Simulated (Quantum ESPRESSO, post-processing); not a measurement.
# 1T-SnS2, 2 layers, AA stacking: a series in biaxial strain, part 7 of 7

What law, if any, do the results for 1T-SnS2, 2 layers, AA stacking follow against biaxial strain?

Quantum ESPRESSO 7.5; plane-wave DFT, PBE, GBRV ultrasoft pseudopotentials.

So far. Step 9 (Relaxation with pw.x, 3 %): The relaxation lowers the energy by 5 meV an atom.

## Step 11: Relaxing the ions, 4 %

Level of this step: plane-wave DFT, PBE-D3(BJ), GBRV ultrasoft pseudopotentials (Quantum ESPRESSO 7.5).

m8.relax.in

```
&control
  prefix = 'm8.relax'
  outdir = './out'
  pseudo_dir = './pseudo'
  nstep = 40
  forc_conv_thr = 0.0003
  calculation = 'relax'
  tstress = .true.
/
&system
  ibrav = 0
  nat = 6
  ntyp = 2
  ecutwfc = 50
  ecutrho = 250
  vdw_corr = 'grimme-d3'
  dftd3_version = 4
  occupations = 'smearing'
  smearing = 'fd'
  degauss = 0.002
/
&electrons
  conv_thr = 1e-09
  mixing_beta = 0.4
  electron_maxstep = 120
  mixing_mode = 'plain'
/
&ions
/
ATOMIC_SPECIES
  S   32.0600  s_pbe_v1.4.uspp.F.UPF
  Sn  118.7100  sn_pbe_v1.4.uspp.F.UPF
CELL_PARAMETERS angstrom
  3.79408166696000 0.00000000000000 0.00000000000000
  -1.89704083296000 3.28577110680000 0.00000000000000
  0.00000000000000 0.00000000000000 21.83033368500000
ATOMIC_POSITIONS crystal
  S   0.666666666700 0.333333333300 0.296973409800
  Sn  0.000000000000 0.000000000000 0.365203744000
  S   0.333333333300 0.666666666700 0.433327307300
  S   0.666666666700 0.333333333300 0.566672692700
  Sn  0.000000000000 0.000000000000 0.634796256000
  S   0.333333333300 0.666666666700 0.703026590200
K_POINTS automatic
  12 12 1 0 0 0
```

Started as:

```console
$ OMP_NUM_THREADS=1 mpirun -n 4 pw.x -nk 4 -in m8.relax.in > m8.relax.out
```

What it wrote:

```text
[banner, memory and clock lines left out]
Program PWSCF v.7.5 starts
[...]
Message from routine setup:
[...]
number of electrons       =        52.00
     number of Kohn-Sham states=           31
     kinetic-energy cutoff     =      50.0000  Ry
     charge density cutoff     =     250.0000  Ry
[...]
number of k points=    19  Fermi-Dirac smearing, width (Ry)=  0.0020
[...]
Dense  grid:   122391 G-vectors     FFT dimensions: (  40,  40, 216)
[...]
negative rho (up, down):  1.366E-04 0.000E+00
     Starting wfcs are   34 randomized atomic wfcs
[...]
negative rho (up, down):  2.697E-05 0.000E+00
[...]
estimated scf accuracy    <       1.13709341 Ry
[...]
negative rho (up, down):  7.495E-05 0.000E+00
[...]
estimated scf accuracy    <       0.16209287 Ry
[...]
negative rho (up, down):  1.458E-04 0.000E+00
[...]
estimated scf accuracy    <       0.02203678 Ry
[...]
negative rho (up, down):  1.693E-04 0.000E+00
[...]
estimated scf accuracy    <       0.02360352 Ry
[...]
negative rho (up, down):  2.193E-04 0.000E+00
[...]
estimated scf accuracy    <       0.00395534 Ry
[...]
negative rho (up, down):  2.356E-04 0.000E+00
[...]
estimated scf accuracy    <       0.00320309 Ry
[...]
negative rho (up, down):  2.452E-04 0.000E+00
[...]
estimated scf accuracy    <       0.00013997 Ry
[...]
negative rho (up, down):  2.476E-04 0.000E+00
[...]
estimated scf accuracy    <       0.00009410 Ry
[...]
negative rho (up, down):  2.485E-04 0.000E+00
[...]
estimated scf accuracy    <       0.00002669 Ry
[...]
negative rho (up, down):  2.490E-04 0.000E+00
[...]
estimated scf accuracy    <       0.00000123 Ry
[...]
negative rho (up, down):  2.493E-04 0.000E+00
[...]
estimated scf accuracy    <       0.00000007 Ry
[...]
negative rho (up, down):  2.495E-04 0.000E+00
[...]
estimated scf accuracy    <       0.00000006 Ry
[...]
negative rho (up, down):  2.497E-04 0.000E+00
[...]
estimated scf accuracy    <          3.7E-09 Ry
[...]
negative rho (up, down):  2.498E-04 0.000E+00
[...]
estimated scf accuracy    <          6.4E-09 Ry
[...]
negative rho (up, down):  2.498E-04 0.000E+00
[...]
estimated scf accuracy    <          1.5E-09 Ry
[...]
negative rho (up, down):  2.499E-04 0.000E+00
[...]
the Fermi energy is     0.3986 ev
!    total energy              =    -415.14827999 Ry
     estimated scf accuracy    <          4.1E-10 Ry
     smearing contrib. (-TS)   =      -0.00000000 Ry
     internal energy E=F+TS    =    -415.14827999 Ry
[...]
one-electron contribution =   -1486.61807401 Ry
     hartree contribution      =     760.92499150 Ry
     xc contribution           =    -119.66446665 Ry
     ewald contribution        =     430.31929115 Ry
[...]
convergence has been achieved in  16 iterations
     negative rho (up, down):  2.499E-04 0.000E+00
[...]
Total force =     0.034547     Total SCF correction =     0.000058
[...]
negative rho (up, down):  2.499E-04 0.000E+00
[...]
negative rho (up, down):  2.514E-04 0.000E+00
[...]
negative rho (up, down):  2.511E-04 0.000E+00
[...]
estimated scf accuracy    <       0.00002628 Ry
[...]
negative rho (up, down):  2.509E-04 0.000E+00
[...]
estimated scf accuracy    <       0.00001194 Ry
[...]
negative rho (up, down):  2.508E-04 0.000E+00
[...]
estimated scf accuracy    <       0.00001476 Ry
[...]
negative rho (up, down):  2.507E-04 0.000E+00
[...]
estimated scf accuracy    <       0.00000033 Ry
[...]
negative rho (up, down):  2.507E-04 0.000E+00
[...]
estimated scf accuracy    <       0.00000014 Ry
[...]
negative rho (up, down):  2.506E-04 0.000E+00
[...]
estimated scf accuracy    <       0.00000001 Ry
[...]
negative rho (up, down):  2.506E-04 0.000E+00
[...]
estimated scf accuracy    <          1.1E-09 Ry
[...]
negative rho (up, down):  2.507E-04 0.000E+00
[...]
the Fermi energy is     0.4369 ev
!    total energy              =    -415.14936429 Ry
     estimated scf accuracy    <          2.5E-10 Ry
     smearing contrib. (-TS)   =      -0.00000000 Ry
     internal energy E=F+TS    =    -415.14936429 Ry
[...]
one-electron contribution =   -1489.28906934 Ry
     hartree contribution      =     762.25588302 Ry
     xc contribution           =    -119.68114593 Ry
     ewald contribution        =     431.67508258 Ry
[...]
convergence has been achieved in   8 iterations
     negative rho (up, down):  2.507E-04 0.000E+00
[...]
Total force =     0.028215     Total SCF correction =     0.000071
[...]
negative rho (up, down):  2.507E-04 0.000E+00
[...]
WARNING: bfgs curvature condition failed, Theta= 0.980
[...]
negative rho (up, down):  2.525E-04 0.000E+00
[...]
negative rho (up, down):  2.520E-04 0.000E+00
[...]
estimated scf accuracy    <       0.00003321 Ry
[...]
negative rho (up, down):  2.518E-04 0.000E+00
[...]
estimated scf accuracy    <       0.00002002 Ry
[...]
negative rho (up, down):  2.516E-04 0.000E+00
[...]
estimated scf accuracy    <       0.00001454 Ry
[...]
negative rho (up, down):  2.515E-04 0.000E+00
[...]
estimated scf accuracy    <       0.00000048 Ry
[...]
negative rho (up, down):  2.514E-04 0.000E+00
[...]
estimated scf accuracy    <       0.00000016 Ry
[...]
negative rho (up, down):  2.514E-04 0.000E+00
[...]
estimated scf accuracy    <       0.00000002 Ry
[...]
negative rho (up, down):  2.514E-04 0.000E+00
[...]
estimated scf accuracy    <          3.3E-09 Ry
[...]
negative rho (up, down):  2.514E-04 0.000E+00
[...]
estimated scf accuracy    <          2.9E-10 Ry
[...]
negative rho (up, down):  2.514E-04 0.000E+00
[...]
the Fermi energy is     0.4788 ev
!    total energy              =    -415.15030073 Ry
     estimated scf accuracy    <          1.6E-11 Ry
     smearing contrib. (-TS)   =      -0.00000000 Ry
     internal energy E=F+TS    =    -415.15030073 Ry
[...]
one-electron contribution =   -1492.29495699 Ry
     hartree contribution      =     763.75296737 Ry
     xc contribution           =    -119.69952425 Ry
     ewald contribution        =     433.20143180 Ry
[...]
convergence has been achieved in   9 iterations
     negative rho (up, down):  2.514E-04 0.000E+00
[...]
Total force =     0.021222     Total SCF correction =     0.000018
[...]
negative rho (up, down):  2.514E-04 0.000E+00
[...]
hartree contribution      =     766.06467315 Ry
     xc contribution           =    -119.72709339 Ry
     ewald contribution        =     435.55762059 Ry
[...]
convergence has been achieved in   9 iterations
     negative rho (up, down):  2.522E-04 0.000E+00
[...]
Total force =     0.010740     Total SCF correction =     0.000030
[...]
negative rho (up, down):  2.522E-04 0.000E+00
[...]
negative rho (up, down):  2.555E-04 0.000E+00
[...]
negative rho (up, down):  2.544E-04 0.000E+00
[...]
estimated scf accuracy    <       0.00009652 Ry
[...]
negative rho (up, down):  2.538E-04 0.000E+00
[...]
estimated scf accuracy    <       0.00016160 Ry
[...]
negative rho (up, down):  2.533E-04 0.000E+00
[...]
estimated scf accuracy    <       0.00001302 Ry
[...]
negative rho (up, down):  2.530E-04 0.000E+00
[...]
estimated scf accuracy    <       0.00000228 Ry
[...]
negative rho (up, down):  2.529E-04 0.000E+00
[...]
estimated scf accuracy    <       0.00000013 Ry
[...]
negative rho (up, down):  2.528E-04 0.000E+00
[...]
estimated scf accuracy    <       0.00000007 Ry
[...]
negative rho (up, down):  2.528E-04 0.000E+00
[...]
estimated scf accuracy    <          7.1E-09 Ry
[...]
negative rho (up, down):  2.528E-04 0.000E+00
[...]
estimated scf accuracy    <          9.3E-10 Ry
[...]
negative rho (up, down):  2.528E-04 0.000E+00
[...]
the Fermi energy is     0.6039 ev
!    total energy              =    -415.15150533 Ry
     estimated scf accuracy    <          5.0E-11 Ry
     smearing contrib. (-TS)   =      -0.00000000 Ry
     internal energy E=F+TS    =    -415.15150533 Ry
[...]
one-electron contribution =   -1501.95065200 Ry
     hartree contribution      =     768.56277512 Ry
     xc contribution           =    -119.75536979 Ry
     ewald contribution        =     438.10228519 Ry
[...]
convergence has been achieved in   9 iterations
     negative rho (up, down):  2.528E-04 0.000E+00
[...]
Total force =     0.001942     Total SCF correction =     0.000007
[...]
negative rho (up, down):  2.528E-04 0.000E+00
[...]
negative rho (up, down):  2.529E-04 0.000E+00
[...]
negative rho (up, down):  2.528E-04 0.000E+00
[...]
estimated scf accuracy    <       0.00000271 Ry
[...]
negative rho (up, down):  2.528E-04 0.000E+00
[...]
estimated scf accuracy    <       0.00001213 Ry
[...]
negative rho (up, down):  2.528E-04 0.000E+00
[...]
estimated scf accuracy    <       0.00000006 Ry
[...]
negative rho (up, down):  2.528E-04 0.000E+00
[...]
estimated scf accuracy    <       0.00000009 Ry
[...]
negative rho (up, down):  2.528E-04 0.000E+00
[...]
estimated scf accuracy    <       0.00000001 Ry
[...]
negative rho (up, down):  2.527E-04 0.000E+00
[...]
estimated scf accuracy    <          3.3E-09 Ry
[...]
negative rho (up, down):  2.527E-04 0.000E+00
[...]
estimated scf accuracy    <          8.9E-10 Ry
[...]
negative rho (up, down):  2.527E-04 0.000E+00
[...]
estimated scf accuracy    <          5.9E-10 Ry
[...]
negative rho (up, down):  2.527E-04 0.000E+00
[...]
estimated scf accuracy    <          1.0E-10 Ry
[...]
negative rho (up, down):  2.527E-04 0.000E+00
[...]
estimated scf accuracy    <          4.3E-11 Ry
[...]
negative rho (up, down):  2.527E-04 0.000E+00
[...]
estimated scf accuracy    <          4.9E-11 Ry
[...]
negative rho (up, down):  2.527E-04 0.000E+00
[...]
the Fermi energy is     0.6034 ev
!    total energy              =    -415.15150906 Ry
     estimated scf accuracy    <          4.8E-12 Ry
     smearing contrib. (-TS)   =      -0.00000000 Ry
     internal energy E=F+TS    =    -415.15150906 Ry
[...]
one-electron contribution =   -1502.18746293 Ry
     hartree contribution      =     768.68110630 Ry
     xc contribution           =    -119.75512521 Ry
     ewald contribution        =     438.22052423 Ry
[...]
convergence has been achieved in  12 iterations
     negative rho (up, down):  2.527E-04 0.000E+00
[...]
Total force =     0.001920     Total SCF correction =     0.000012
[...]
negative rho (up, down):  2.527E-04 0.000E+00
[...]
WARNING: bfgs curvature condition failed, Theta= 0.817
[...]
negative rho (up, down):  2.529E-04 0.000E+00
[...]
negative rho (up, down):  2.528E-04 0.000E+00
[...]
estimated scf accuracy    <       0.00000383 Ry
[...]
negative rho (up, down):  2.528E-04 0.000E+00
[...]
estimated scf accuracy    <       0.00001727 Ry
[...]
negative rho (up, down):  2.528E-04 0.000E+00
[...]
estimated scf accuracy    <       0.00000009 Ry
[...]
negative rho (up, down):  2.527E-04 0.000E+00
[...]
estimated scf accuracy    <       0.00000013 Ry
[...]
negative rho (up, down):  2.527E-04 0.000E+00
[...]
estimated scf accuracy    <       0.00000002 Ry
[...]
negative rho (up, down):  2.527E-04 0.000E+00
[...]
estimated scf accuracy    <          5.4E-09 Ry
[...]
negative rho (up, down):  2.527E-04 0.000E+00
[...]
estimated scf accuracy    <          1.3E-09 Ry
[...]
negative rho (up, down):  2.527E-04 0.000E+00
[...]
estimated scf accuracy    <          1.1E-09 Ry
[...]
negative rho (up, down):  2.527E-04 0.000E+00
[...]
estimated scf accuracy    <          1.9E-10 Ry
[...]
negative rho (up, down):  2.527E-04 0.000E+00
[...]
estimated scf accuracy    <          1.2E-10 Ry
[...]
negative rho (up, down):  2.527E-04 0.000E+00
[...]
the Fermi energy is     0.6132 ev
!    total energy              =    -415.15173458 Ry
     estimated scf accuracy    <          7.2E-12 Ry
     smearing contrib. (-TS)   =      -0.00000000 Ry
     internal energy E=F+TS    =    -415.15173458 Ry
[...]
one-electron contribution =   -1520.86134513 Ry
     hartree contribution      =     778.01634289 Ry
     xc contribution           =    -119.75634285 Ry
     ewald contribution        =     447.56078161 Ry
[...]
convergence has been achieved in  12 iterations
     negative rho (up, down):  2.430E-04 0.000E+00
[...]
Total force =     0.001803     Total SCF correction =     0.000021
[...]
negative rho (up, down):  2.430E-04 0.000E+00
[...]
negative rho (up, down):  2.408E-04 0.000E+00
[...]
negative rho (up, down):  2.400E-04 0.000E+00
[...]
estimated scf accuracy    <       0.00356244 Ry
[...]
negative rho (up, down):  2.394E-04 0.000E+00
[...]
estimated scf accuracy    <       0.01647490 Ry
[...]
negative rho (up, down):  2.389E-04 0.000E+00
[...]
estimated scf accuracy    <       0.00008041 Ry
[...]
negative rho (up, down):  2.387E-04 0.000E+00
[...]
estimated scf accuracy    <       0.00011713 Ry
[...]
negative rho (up, down):  2.388E-04 0.000E+00
[...]
estimated scf accuracy    <       0.00002114 Ry
[...]
negative rho (up, down):  2.389E-04 0.000E+00
[...]
estimated scf accuracy    <       0.00000512 Ry
[...]
negative rho (up, down):  2.390E-04 0.000E+00
[...]
estimated scf accuracy    <       0.00000176 Ry
[...]
negative rho (up, down):  2.390E-04 0.000E+00
[...]
estimated scf accuracy    <       0.00000148 Ry
[...]
negative rho (up, down):  2.390E-04 0.000E+00
[...]
estimated scf accuracy    <       0.00000035 Ry
[...]
negative rho (up, down):  2.390E-04 0.000E+00
[...]
estimated scf accuracy    <       0.00000015 Ry
[...]
negative rho (up, down):  2.391E-04 0.000E+00
[...]
estimated scf accuracy    <          4.5E-09 Ry
[...]
negative rho (up, down):  2.391E-04 0.000E+00
[...]
estimated scf accuracy    <          3.9E-09 Ry
[...]
negative rho (up, down):  2.391E-04 0.000E+00
[...]
estimated scf accuracy    <          1.0E-11 Ry
[...]
negative rho (up, down):  2.391E-04 0.000E+00
[...]
estimated scf accuracy    <          2.4E-11 Ry
[...]
negative rho (up, down):  2.391E-04 0.000E+00
[...]
```

Elapsed: 21 min, on 4 MPI ranks of Arm Neoverse V1, shared host; peak memory 1.1 GiB.

Step by step:

| step | energy less that of the first step (eV) | largest force (eV/Å) |
| --- | --- | --- |
| 1 | 0.0000 | 0.4646 |
| 2 | -0.0148 | 0.3810 |
| 3 | -0.0275 | 0.2896 |
| 4 | -0.0397 | 0.1538 |
| 5 | -0.0439 | 0.0231 |
| 6 | -0.0439 | 0.0221 |
| 7 | -0.0440 | 0.0213 |
| 8 | -0.0441 | 0.0209 |
| 9 | -0.0442 | 0.0215 |
| 10 | -0.0445 | 0.0230 |
| 11 | -0.0448 | 0.0244 |
| 12 | -0.0453 | 0.0257 |
| 13 | -0.0460 | 0.0269 |
| 14 | -0.0470 | 0.0276 |
| 15 | -0.0484 | 0.0276 |
| 16 | -0.0501 | 0.0265 |
| 17 | -0.0519 | 0.0232 |
| 18 | -0.0525 | 0.0131 |
| 19 | -0.0525 | 0.0107 |
| 20 | -0.0525 | 0.0068 |

The atoms that moved most (Å):

| atom | dx | dy | dz | length |
| --- | --- | --- | --- | --- |
| S1 | 0.000 | 0.000 | 0.181 | 0.181 |
| S6 | 0.000 | 0.000 | -0.181 | 0.181 |
| Sn5 | 0.000 | 0.000 | -0.130 | 0.130 |
| Sn2 | 0.000 | 0.000 | 0.130 | 0.130 |
| S3 | 0.000 | 0.000 | 0.079 | 0.079 |
| S4 | 0.000 | 0.000 | -0.079 | 0.079 |

Final coordinates:

```xyz
6
Lattice="3.7941 0.0000 0.0000 -1.8970 3.2858 0.0000 0.0000 0.0000 21.8303" Properties=species:S:1:pos:R:3
S     1.8970    1.0953    6.6638
Sn    0.0000    0.0000    8.1028
S     0.0000    2.1905    9.5387
S     1.8970    1.0953   12.2916
Sn    0.0000    0.0000   13.7276
S     0.0000    2.1905   15.1665
```

The relaxation lowers the energy by 9 meV an atom.

Read from the output:

| Property | Result |
| --- | --- |
| free energy | -5648.4326 eV |
| Fermi energy | 0.6693 eV |

## Step 12: Self-consistent run, 4 %

Level of this step: plane-wave DFT, PBE, GBRV ultrasoft pseudopotentials (Quantum ESPRESSO 7.5).

m8.scf.in

```
&control
  prefix = 'm8.scf'
  outdir = './out'
  pseudo_dir = './pseudo'
  calculation = 'scf'
  tprnfor = .true.
/
&system
  ibrav = 0
  nat = 6
  ntyp = 2
  ecutwfc = 40
  ecutrho = 200
  occupations = 'smearing'
  smearing = 'fd'
  degauss = 0.002
  nbnd = 30
/
&electrons
  conv_thr = 1e-09
  mixing_beta = 0.4
  electron_maxstep = 120
  mixing_mode = 'plain'
/
ATOMIC_SPECIES
  S   32.0600  s_pbe_v1.4.uspp.F.UPF
  Sn  118.7100  sn_pbe_v1.4.uspp.F.UPF
CELL_PARAMETERS angstrom
  3.79408166696000 0.00000000000000 0.00000000000000
  -1.89704083296000 3.28577110680000 0.00000000000000
  0.00000000000000 0.00000000000000 21.83033368500000
ATOMIC_POSITIONS crystal
  S   0.666666666700 0.333333333300 0.305256243900
  Sn  0.000000000000 0.000000000000 0.371169701400
  S   0.333333333300 0.666666666700 0.436946405500
  S   0.666666666700 0.333333333300 0.563053594500
  Sn  0.000000000000 0.000000000000 0.628830298600
  S   0.333333333300 0.666666666700 0.694743756100
K_POINTS automatic
  12 12 1 0 0 0
```

Started as:

```console
$ OMP_NUM_THREADS=1 mpirun -n 4 pw.x -nk 4 -in m8.scf.in > m8.scf.out
```

What it wrote:

```text
[banner, memory and clock lines left out]
Program PWSCF v.7.5 starts
[...]
Message from routine setup:
[...]
number of electrons       =        52.00
     number of Kohn-Sham states=           30
     kinetic-energy cutoff     =      40.0000  Ry
     charge density cutoff     =     200.0000  Ry
[...]
number of k points=    19  Fermi-Dirac smearing, width (Ry)=  0.0020
[...]
Dense  grid:    87575 G-vectors     FFT dimensions: (  36,  36, 192)
[...]
negative rho (up, down):  1.419E-04 0.000E+00
     Starting wfcs are   34 randomized atomic wfcs
[...]
negative rho (up, down):  1.698E-07 0.000E+00
[...]
estimated scf accuracy    <       1.16381456 Ry
[...]
negative rho (up, down):  3.227E-08 0.000E+00
[...]
estimated scf accuracy    <       0.14818079 Ry
[...]
negative rho (up, down):  2.231E-08 0.000E+00
[...]
estimated scf accuracy    <       0.02307989 Ry
[...]
negative rho (up, down):  2.921E-07 0.000E+00
[...]
estimated scf accuracy    <       0.02551871 Ry
[...]
negative rho (up, down):  1.649E-05 0.000E+00
[...]
estimated scf accuracy    <       0.00318137 Ry
[...]
negative rho (up, down):  2.337E-05 0.000E+00
[...]
estimated scf accuracy    <       0.00392007 Ry
[...]
negative rho (up, down):  3.059E-05 0.000E+00
[...]
estimated scf accuracy    <       0.00017153 Ry
[...]
negative rho (up, down):  3.214E-05 0.000E+00
[...]
estimated scf accuracy    <       0.00013077 Ry
[...]
negative rho (up, down):  3.313E-05 0.000E+00
[...]
estimated scf accuracy    <       0.00002951 Ry
[...]
negative rho (up, down):  3.374E-05 0.000E+00
[...]
estimated scf accuracy    <       0.00000382 Ry
[...]
negative rho (up, down):  3.414E-05 0.000E+00
[...]
estimated scf accuracy    <       0.00000004 Ry
[...]
negative rho (up, down):  3.443E-05 0.000E+00
[...]
estimated scf accuracy    <       0.00000003 Ry
[...]
negative rho (up, down):  3.457E-05 0.000E+00
[...]
estimated scf accuracy    <       0.00000004 Ry
[...]
negative rho (up, down):  3.465E-05 0.000E+00
[...]
estimated scf accuracy    <       0.00000001 Ry
[...]
negative rho (up, down):  3.469E-05 0.000E+00
[...]
estimated scf accuracy    <          3.9E-09 Ry
[...]
negative rho (up, down):  3.476E-05 0.000E+00
[...]
the Fermi energy is     0.5539 ev
!    total energy              =    -415.02580805 Ry
     estimated scf accuracy    <          9.0E-12 Ry
     smearing contrib. (-TS)   =      -0.00000000 Ry
     internal energy E=F+TS    =    -415.02580805 Ry
[...]
one-electron contribution =   -1589.09470786 Ry
     hartree contribution      =     812.14280963 Ry
     xc contribution           =    -119.77237797 Ry
     ewald contribution        =     481.69846815 Ry
     convergence has been achieved in  16 iterations
     negative rho (up, down):  3.476E-05 0.000E+00
[...]
Total force =     0.005880     Total SCF correction =     0.000011
[...]
```

It took 52 s on 4 MPI ranks; peak memory 0.71 GiB; 3.5 min of CPU time.

Numbers from this step:

| Item | Value |
| --- | --- |
| free energy | -5646.7138 eV |
| Fermi energy | 0.5539 eV |
| valence top, on the run's zero | -0.08160 eV |
| conduction bottom, on the run's zero | 1.302 eV |
| gap by band count | 1.383 eV |

## Step 13: The series side by side

The series in one table, energies over the lowest:

| biaxial strain | energy (eV) | gap along the path (eV) | lower vacuum level over that top (eV) |
| --- | --- | --- | --- |
| -4 % | 0.2946 | 1.278 | 6.311 |
| -3 % | 0.1735 | 1.341 | 6.427 |
| -2 % | 0.0857 | 1.393 | 6.534 |
| -1 % | 0.0295 | 1.445 | 6.62 |
| 0 % | 0.0010 | 1.49 | 6.701 |
| 1 % | 0.0000 | 1.524 | 6.774 |
| 2 % | 0.0217 | 1.485 | 6.783 |
| 3 % | 0.0666 | 1.417 | 6.74 |
| 4 % | 0.1323 | 1.364 | 6.704 |

## Step 14: The arithmetic

A parabola through the energies within ±2 % has E = 130.96 eV × ε² -1.574 eV × ε; for the curvature, over A = 11.526 Å² this is 130.96 × 1/11.526 × 16.02 = 182 N/m.

## Step 15: Outcome

| Item | Value |
| --- | --- |
| C11 + C12 | 182 N/m |
| gap along the path, at -4 % and at 4 % | 1.28, 1.36 eV |
| lower vacuum level over that top, at -4 % and at 4 % | 6.31, 6.70 eV |

What this shows: The series holds 9 members; C11 + C12: 182 N/m (PBE, GBRV ultrasoft; energies at PBE-D3(BJ), GBRV ultrasoft). The energy is lowest at +0.6 % strain. From -4 % to 4 % the gap along the path goes from 1.28 to 1.36 eV by way of 1.52 at 1 %. From -4 % to 4 % the lower vacuum level over that top goes from 6.31 to 6.70 eV by way of 6.78 at 2 %. Semilocal gaps are too small; the 1×1 cell can't ripple over many cells under compression as a free sheet would. No spin-orbit coupling.

[Logs are printed without paths, hosts, clocks, repeated set-up lines and the standing remarks that a program may print on its own settings, such as how far it seeks lower states.]

[Hosts, paths, dates, database ids (printed as entryN), source tags and the programs' standing remarks are cut or masked in the printed files.]

[Maps of the electrostatic potential energy from the unnamed code leave out the sawtooth potential of an applied field or a dipole correction, so their vacuum need not be flat; planar profiles and work functions include it.]
